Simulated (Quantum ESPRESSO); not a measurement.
# From contact to tunnelling: MgO(001) barriers between VN(100) leads, part 3 of 4

Aim: how the conductance falls as the barrier grows, for MgO(001) barriers between VN(100) leads.

Quantum ESPRESSO 7.5; plane-wave DFT, PBE, PseudoDojo norm-conserving pseudopotentials.

So far. Step 2 (Self-consistent run, 1 layer): The run needed 23 iterations to bring the estimated error under 1e-07 Ry; the largest force on any atom, held or free, is 2.07 eV/Å. Step 3 (The open system, 1 layer): The run is unpolarised; a magnetic state was not tried, may lie lower and would change T.

## (4) Ground state, 2 layers

System of this step: 2 layers of MgO(001) between VN(100) leads. The cell holds 28 atoms: 12 V, 12 N, 2 Mg and 2 O. Its edges and angles: a = 2.913 Å, b = 2.913 Å, c = 29.274 Å, α = 90.0°, β = 90.0°, γ = 90.0°. It derives from MgO. Regions: left lead, 12 atoms (6 V and 6 N); channel, 4 atoms (2 Mg and 2 O); right lead, 12 atoms (6 V and 6 N). The structure is stacked along c, and the current runs across the ab planes.

The input, j1.scf.in:

```
&control
  prefix = 'j1.scf'
  outdir = './out'
  pseudo_dir = './pseudo'
  calculation = 'scf'
  tprnfor = .true.
/
&system
  ibrav = 0
  nat = 28
  ntyp = 4
  ecutwfc = 76
  ecutrho = 304
  occupations = 'smearing'
  smearing = 'mv'
  degauss = 0.01
/
&electrons
  conv_thr = 1e-07
  mixing_beta = 0.25
  electron_maxstep = 120
  mixing_mode = 'local-TF'
/
ATOMIC_SPECIES
  V   50.9415  V.dojo-sr-pbe-0.4.1-standard.upf
  N   14.0070  N.dojo-sr-pbe-0.4.1-standard.upf
  Mg  24.3050  Mg.dojo-sr-pbe-0.4.1-standard.upf
  O   15.9990  O.dojo-sr-pbe-0.4.1-standard.upf
CELL_PARAMETERS angstrom
  2.91327993848858 0.00000000000000 0.00000000000000
  0.00000000000000 2.91327993848858 0.00000000000000
  0.00000000000000 0.00000000000000 29.27443349985861
ATOMIC_POSITIONS crystal
  V   0.000000000000 0.000000000000 0.000000000000
  N   0.500000000000 0.500000000000 0.000000000000
  V   0.500000000000 0.500000000000 0.070368569216
  N   0.000000000000 0.000000000000 0.070368569216
  V   0.000000000000 0.000000000000 0.140737138432
  N   0.500000000000 0.500000000000 0.140737138432
  V   0.500000000000 0.500000000000 0.211105707649
  N   0.000000000000 0.000000000000 0.211105707649
  V   0.000000000000 0.000000000000 0.281474276865
  N   0.500000000000 0.500000000000 0.281474276865
  V   0.500000000000 0.500000000000 0.351842846081
  N   0.000000000000 0.000000000000 0.351842846081
  Mg  0.000000000000 0.000000000000 0.425921423041
  O   0.500000000000 0.500000000000 0.425921423041
  Mg  0.500000000000 0.500000000000 0.503710007743
  O   0.000000000000 0.000000000000 0.503710007743
  V   0.000000000000 0.000000000000 0.577788584703
  N   0.500000000000 0.500000000000 0.577788584703
  V   0.500000000000 0.500000000000 0.648157153919
  N   0.000000000000 0.000000000000 0.648157153919
  V   0.000000000000 0.000000000000 0.718525723135
  N   0.500000000000 0.500000000000 0.718525723135
  V   0.500000000000 0.500000000000 0.788894292351
  N   0.000000000000 0.000000000000 0.788894292351
  V   0.000000000000 0.000000000000 0.859262861568
  N   0.500000000000 0.500000000000 0.859262861568
  V   0.500000000000 0.500000000000 0.929631430784
  N   0.000000000000 0.000000000000 0.929631430784
K_POINTS automatic
  8 8 1 0 0 0
```

On the command line:

```bash
> OMP_NUM_THREADS=1 mpirun -n 4 pw.x -nk 4 -in j1.scf.in > j1.scf.out
```

The program printed:

```text
[banner, memory and clock lines left out]
Program PWSCF v.7.5 starts
[...]
Message from routine setup:
[...]
number of electrons       =       248.00
     number of Kohn-Sham states=          149
     kinetic-energy cutoff     =      76.0000  Ry
     charge density cutoff     =     304.0000  Ry
[...]
number of k points=    15  Marzari-Vanderbilt smearing, width (Ry)=  0.0100
[...]
Dense  grid:   150207 G-vectors     FFT dimensions: (  32,  32, 320)
[...]
Starting wfcs are  186 randomized atomic wfcs
[...]
estimated scf accuracy    <       9.92584478 Ry
[...]
estimated scf accuracy    <       4.33164380 Ry
[...]
estimated scf accuracy    <       0.20018813 Ry
[...]
estimated scf accuracy    <       0.40608937 Ry
[...]
estimated scf accuracy    <       0.30532144 Ry
[...]
estimated scf accuracy    <       0.28521121 Ry
[...]
estimated scf accuracy    <       0.27510013 Ry
[...]
estimated scf accuracy    <       0.28624085 Ry
[...]
estimated scf accuracy    <       0.13851538 Ry
[...]
estimated scf accuracy    <       0.03008899 Ry
[...]
estimated scf accuracy    <       0.01595955 Ry
[...]
estimated scf accuracy    <       0.01059290 Ry
[...]
estimated scf accuracy    <       0.00469986 Ry
[...]
estimated scf accuracy    <       0.00755591 Ry
[...]
estimated scf accuracy    <       0.04539898 Ry
[...]
estimated scf accuracy    <       0.03289565 Ry
[...]
estimated scf accuracy    <       0.00021555 Ry
[...]
estimated scf accuracy    <       0.00041488 Ry
[...]
estimated scf accuracy    <       0.00026776 Ry
[...]
estimated scf accuracy    <       0.00006653 Ry
[...]
estimated scf accuracy    <       0.00000490 Ry
[...]
estimated scf accuracy    <       0.00000100 Ry
[...]
estimated scf accuracy    <       0.00000558 Ry
[...]
estimated scf accuracy    <       0.00001035 Ry
[...]
the Fermi energy is    17.4962 ev
!    total energy              =   -2326.27230063 Ry
     estimated scf accuracy    <       0.00000006 Ry
     smearing contrib. (-TS)   =      -0.00229391 Ry
     internal energy E=F+TS    =   -2326.27000671 Ry
[...]
one-electron contribution =    -754.88247378 Ry
     hartree contribution      =     519.30625459 Ry
     xc contribution           =    -398.02295605 Ry
     ewald contribution        =   -1692.67083147 Ry
     convergence has been achieved in  25 iterations
[...]
Total force =     0.150808     Total SCF correction =     0.001626
[...]
```

Run time: 11 min. Hardware: 4 MPI ranks of Arm Neoverse V2, shared host; peak memory 2.4 GiB; 45 min of CPU time.

This step gave:

- free energy: -31650.5470 eV
- Fermi energy: 17.50 eV

## (5) The open system, 2 layers

The input, j1.cond.in:

```
&inputcond
  outdir = './out'
  prefixt = 'j1.scf'
  tran_file = 'j1.cond.dat'
  bdl = 2.8284271247
  bds = 10.0486167200
  ikind = 1
  ewind = 4.0
  epsproj = 1e-05
  nz1 = 7
  energy0 = 0.4
  denergy = -0.4
/
15
  0.00000000 0.00000000 0.01562500
  0.00000000 0.12500000 0.06250000
  0.00000000 0.25000000 0.06250000
  0.00000000 0.37500000 0.06250000
  0.00000000 0.50000000 0.03125000
  0.12500000 0.12500000 0.06250000
  0.12500000 0.25000000 0.12500000
  0.12500000 0.37500000 0.12500000
  0.12500000 0.50000000 0.06250000
  0.25000000 0.25000000 0.06250000
  0.25000000 0.37500000 0.12500000
  0.25000000 0.50000000 0.06250000
  0.37500000 0.37500000 0.06250000
  0.37500000 0.50000000 0.06250000
  0.50000000 0.50000000 0.01562500
3
```

On the command line:

```bash
> OMP_NUM_THREADS=1 mpirun -n 4 pwcond.x -in j1.cond.in > j1.cond.out
```

The program printed:

```text
[banner, memory and clock lines left out]
Program PWCOND v.7.5 starts

          URL

     ./out/j1.scf.save/

     IMPORTANT: XC functional enforced from input :
     Exchange-correlation= PBE
                           (   1   4   3   4   0   0   0)
     Any further DFT definition will be discarded
     Please, verify this is what you really want

     Reading collected, re-writing distributed wavefunctions

===== INPUT FILE containing all the regions =====

     GEOMETRY:

     lattice parameter (alat)  =       5.5053  a.u.
[...]
1 -->     2     0.00000     0.20557
   Total T_j, R_j =    0.01087  0.98913

    2 -->     1     0.00000     0.20557
    2 -->     2     0.01087     0.78356
   Total T_j, R_j =    0.01087  0.98913

E-Ef(ev), T(x2 spins) =   -0.4000000   0.0434777
   T_tot     0.40000      0.13272E+00
   T_tot     0.00000      0.12084E+00
   T_tot    -0.40000      0.28246E-01

Note: The following floating-point exceptions are signalling: IEEE_UNDERFLOW_FLAG
Note: The following floating-point exceptions are signalling: IEEE_UNDERFLOW_FLAG
Note: The following floating-point exceptions are signalling: IEEE_UNDERFLOW_FLAG
Note: The following floating-point exceptions are signalling: IEEE_UNDERFLOW_FLAG
```

Wall time 96 s (4 MPI ranks); peak memory 0.3 GiB; 6.4 min of CPU time.

This step gave:

- transmission at the Fermi level, one spin: 0.06042
- conductance: 0.06042 G₀

Per spin; mean over the k mesh across the current. The transmission, zone mean by energy, zero at the Fermi level:

```
energy (eV)  transmission, zone mean
     -0.400                   0.0141
      0.000                   0.0604
      0.400                   0.0664
```

The run is unpolarised; a magnetic state was not tried, may lie lower and would change T.

T goes from 0.416 to 0.0604, a factor of 6.9.

## (6) Self-consistent run, 3 layers

System of this step: 3 layers of MgO(001) between VN(100) leads. The cell holds 32 atoms: 13 V, 13 N, 3 Mg and 3 O. Cell: a = 2.913 Å, b = 2.913 Å, c = 33.612 Å, α = 90.0°, β = 90.0°, γ = 90.0°. It derives from MgO. Regions: left lead, 12 atoms (6 V and 6 N); channel, 8 atoms (3 Mg, 3 O, 1 V and 1 N); right lead, 12 atoms (6 V and 6 N). The structure is stacked along c, and the current runs across the ab planes.

The input, j2.scf.in:

```
&control
  prefix = 'j2.scf'
  outdir = './out'
  pseudo_dir = './pseudo'
  calculation = 'scf'
  tprnfor = .true.
/
&system
  ibrav = 0
  nat = 32
  ntyp = 4
  ecutwfc = 76
  ecutrho = 304
  occupations = 'smearing'
  smearing = 'mv'
  degauss = 0.01
/
&electrons
  conv_thr = 1e-07
  mixing_beta = 0.25
  electron_maxstep = 120
  mixing_mode = 'local-TF'
/
ATOMIC_SPECIES
  V   50.9415  V.dojo-sr-pbe-0.4.1-standard.upf
  N   14.0070  N.dojo-sr-pbe-0.4.1-standard.upf
  Mg  24.3050  Mg.dojo-sr-pbe-0.4.1-standard.upf
  O   15.9990  O.dojo-sr-pbe-0.4.1-standard.upf
CELL_PARAMETERS angstrom
  2.91327993848858 0.00000000000000 0.00000000000000
  0.00000000000000 2.91327993848858 0.00000000000000
  0.00000000000000 0.00000000000000 33.61165024978791
ATOMIC_POSITIONS crystal
  V   0.000000000000 0.000000000000 0.000000000000
  N   0.500000000000 0.500000000000 0.000000000000
  V   0.500000000000 0.500000000000 0.061288273104
  N   0.000000000000 0.000000000000 0.061288273104
  V   0.000000000000 0.000000000000 0.122576546209
  N   0.500000000000 0.500000000000 0.122576546209
  V   0.500000000000 0.500000000000 0.183864819313
  N   0.000000000000 0.000000000000 0.183864819313
  V   0.000000000000 0.000000000000 0.245153092418
  N   0.500000000000 0.500000000000 0.245153092418
  V   0.500000000000 0.500000000000 0.306441365522
  N   0.000000000000 0.000000000000 0.306441365522
  Mg  0.000000000000 0.000000000000 0.370960910348
  O   0.500000000000 0.500000000000 0.370960910348
  Mg  0.500000000000 0.500000000000 0.438711726896
  O   0.000000000000 0.000000000000 0.438711726896
  Mg  0.000000000000 0.000000000000 0.506462543443
  O   0.500000000000 0.500000000000 0.506462543443
  V   0.500000000000 0.500000000000 0.570982088269
  N   0.000000000000 0.000000000000 0.570982088269
  V   0.000000000000 0.000000000000 0.632270361373
  N   0.500000000000 0.500000000000 0.632270361373
  V   0.500000000000 0.500000000000 0.693558634478
  N   0.000000000000 0.000000000000 0.693558634478
  V   0.000000000000 0.000000000000 0.754846907582
  N   0.500000000000 0.500000000000 0.754846907582
  V   0.500000000000 0.500000000000 0.816135180687
  N   0.000000000000 0.000000000000 0.816135180687
  V   0.000000000000 0.000000000000 0.877423453791
  N   0.500000000000 0.500000000000 0.877423453791
  V   0.500000000000 0.500000000000 0.938711726896
  N   0.000000000000 0.000000000000 0.938711726896
K_POINTS automatic
  8 8 1 0 0 0
```

On the command line:

```bash
> OMP_NUM_THREADS=1 mpirun -n 4 pw.x -nk 4 -in j2.scf.in > j2.scf.out
```

The program printed:

```text
[banner, memory and clock lines left out]
Program PWSCF v.7.5 starts
[...]
Message from routine setup:
[...]
number of electrons       =       282.00
     number of Kohn-Sham states=          169
     kinetic-energy cutoff     =      76.0000  Ry
     charge density cutoff     =     304.0000  Ry
[...]
number of k points=    15  Marzari-Vanderbilt smearing, width (Ry)=  0.0100
[...]
Dense  grid:   172397 G-vectors     FFT dimensions: (  32,  32, 360)
[...]
Starting wfcs are  209 randomized atomic wfcs
[...]
estimated scf accuracy    <      11.29440991 Ry
[...]
estimated scf accuracy    <       4.86462830 Ry
[...]
estimated scf accuracy    <       0.24496436 Ry
[...]
estimated scf accuracy    <       0.53153199 Ry
[...]
estimated scf accuracy    <       0.36925397 Ry
[...]
estimated scf accuracy    <       0.30026570 Ry
[...]
estimated scf accuracy    <       0.35310685 Ry
[...]
estimated scf accuracy    <       0.60644810 Ry
[...]
estimated scf accuracy    <       0.25330830 Ry
[...]
estimated scf accuracy    <       0.08658779 Ry
[...]
estimated scf accuracy    <       0.08453981 Ry
[...]
estimated scf accuracy    <       0.00440623 Ry
[...]
estimated scf accuracy    <       0.00523464 Ry
[...]
estimated scf accuracy    <       0.00420106 Ry
[...]
estimated scf accuracy    <       0.01762016 Ry
[...]
estimated scf accuracy    <       0.00070174 Ry
[...]
estimated scf accuracy    <       0.00040279 Ry
[...]
estimated scf accuracy    <       0.00015051 Ry
[...]
estimated scf accuracy    <       0.00012019 Ry
[...]
estimated scf accuracy    <       0.00031384 Ry
[...]
estimated scf accuracy    <       0.00012829 Ry
[...]
estimated scf accuracy    <       0.00001034 Ry
[...]
estimated scf accuracy    <       0.00000261 Ry
[...]
estimated scf accuracy    <       0.00000527 Ry
[...]
estimated scf accuracy    <       0.00000403 Ry
[...]
estimated scf accuracy    <       0.00000026 Ry
[...]
estimated scf accuracy    <       0.00000021 Ry
[...]
the Fermi energy is    17.1693 ev
!    total energy              =   -2646.87957676 Ry
     estimated scf accuracy    <       0.00000009 Ry
     smearing contrib. (-TS)   =      -0.00368840 Ry
     internal energy E=F+TS    =   -2646.87588836 Ry
[...]
one-electron contribution =   -1082.18828768 Ry
     hartree contribution      =     697.62854677 Ry
     xc contribution           =    -451.59098091 Ry
     ewald contribution        =   -1810.72516654 Ry
     convergence has been achieved in  28 iterations
[...]
Total force =     0.146843     Total SCF correction =     0.002269
[...]
```

The job ended after 16 min (4 MPI ranks; peak memory 3 GiB).

Read from the output:

```
free energy  : -36012.6313 eV
Fermi energy : 17.17 eV
```

## (7) Transmission with pwcond.x, 3 layers

j2.cond.in, as its differences from j1.cond.in of step 5:

```diff
@@ -2,6 +2,6 @@
   outdir = './out'
-  prefixt = 'j1.scf'
-  tran_file = 'j1.cond.dat'
+  prefixt = 'j2.scf'
+  tran_file = 'j2.cond.dat'
   bdl = 2.8284271247
-  bds = 10.0486167200
+  bds = 11.5373911741
   ikind = 1
```

On the command line:

```bash
> OMP_NUM_THREADS=1 mpirun -n 4 pwcond.x -in j2.cond.in > j2.cond.out
```

The program printed:

```text
[banner, memory and clock lines left out]
Program PWCOND v.7.5 starts

          URL

     ./out/j2.scf.save/

     IMPORTANT: XC functional enforced from input :
     Exchange-correlation= PBE
                           (   1   4   3   4   0   0   0)
     Any further DFT definition will be discarded
     Please, verify this is what you really want

     Reading collected, re-writing distributed wavefunctions

===== INPUT FILE containing all the regions =====

     GEOMETRY:

     lattice parameter (alat)  =       5.5053  a.u.
[...]
1 -->     2     0.00000     0.04108
   Total T_j, R_j =    0.00058  0.99942

    2 -->     1     0.00000     0.04108
    2 -->     2     0.00058     0.95834
   Total T_j, R_j =    0.00058  0.99942

E-Ef(ev), T(x2 spins) =   -0.4000000   0.0023165
   T_tot     0.40000      0.38469E-01
   T_tot     0.00000      0.14415E-01
   T_tot    -0.40000      0.46822E-02

Note: The following floating-point exceptions are signalling: IEEE_UNDERFLOW_FLAG
Note: The following floating-point exceptions are signalling: IEEE_UNDERFLOW_FLAG
Note: The following floating-point exceptions are signalling: IEEE_UNDERFLOW_FLAG
Note: The following floating-point exceptions are signalling: IEEE_UNDERFLOW_FLAG
```

Wall time 1.9 min (4 MPI ranks); peak memory 0.32 GiB.

This step gave:

```
transmission at the Fermi level, one spin : 0.007207
conductance                               : 0.007207 G₀
```

Per spin; mean over the k mesh across the current. Table of transmission, zone mean by energy, zero at the Fermi level:

```csv
energy (eV),"transmission, zone mean"
-0.400,0.00234
0.000,0.00721
0.400,0.0192
```

At 0.000 eV; k in fractions of b1, b2. Transmission by k point:

| k1 | k2 | weight | t | channels |
| --- | --- | --- | --- | --- |
| 0 | 0 | 0.01562 | 0.1556 | 4 |
| 0 | 0.125 | 0.0625 | 0.007656 | 2 |
| 0 | 0.25 | 0.0625 | 0.02473 | 2 |
| 0 | 0.375 | 0.0625 | 2.50e-7 | 1 |
| 0 | 0.5 | 0.03125 | 5.00e-8 | 2 |
| 0.125 | 0.125 | 0.0625 | 0.03376 | 3 |
| 0.125 | 0.25 | 0.125 | 0.003946 | 1 |
| 0.125 | 0.375 | 0.125 | 1.11e-4 | 1 |
| 0.125 | 0.5 | 0.0625 | 1.28e-4 | 2 |
| 0.25 | 0.25 | 0.0625 | 9.95e-5 | 1 |
| 0.25 | 0.375 | 0.125 | 3.40e-4 | 2 |
| 0.25 | 0.5 | 0.0625 | 1.07e-4 | 2 |
| 0.375 | 0.375 | 0.0625 | 4.30e-4 | 2 |
| 0.375 | 0.5 | 0.0625 | 4.43e-4 | 2 |
| 0.5 | 0.5 | 0.01562 | 0.001045 | 2 |

The run is unpolarised; a magnetic state was not tried, may lie lower and would change T.

T goes from 0.0604 to 0.00721, a factor of 8.4.

(Continued in part 4 of 4.)

[Logs are printed without paths, hosts, clocks, repeated set-up lines and the standing remarks that a program may print on its own settings, such as how far it seeks lower states.]

[Hosts, paths, dates, database ids (printed as entryN), source tags and the programs' standing remarks are cut or masked in the printed files.]

[Maps of the electrostatic potential energy from the unnamed code leave out the sawtooth potential of an applied field or a dipole correction, so their vacuum need not be flat; planar profiles and work functions include it.]
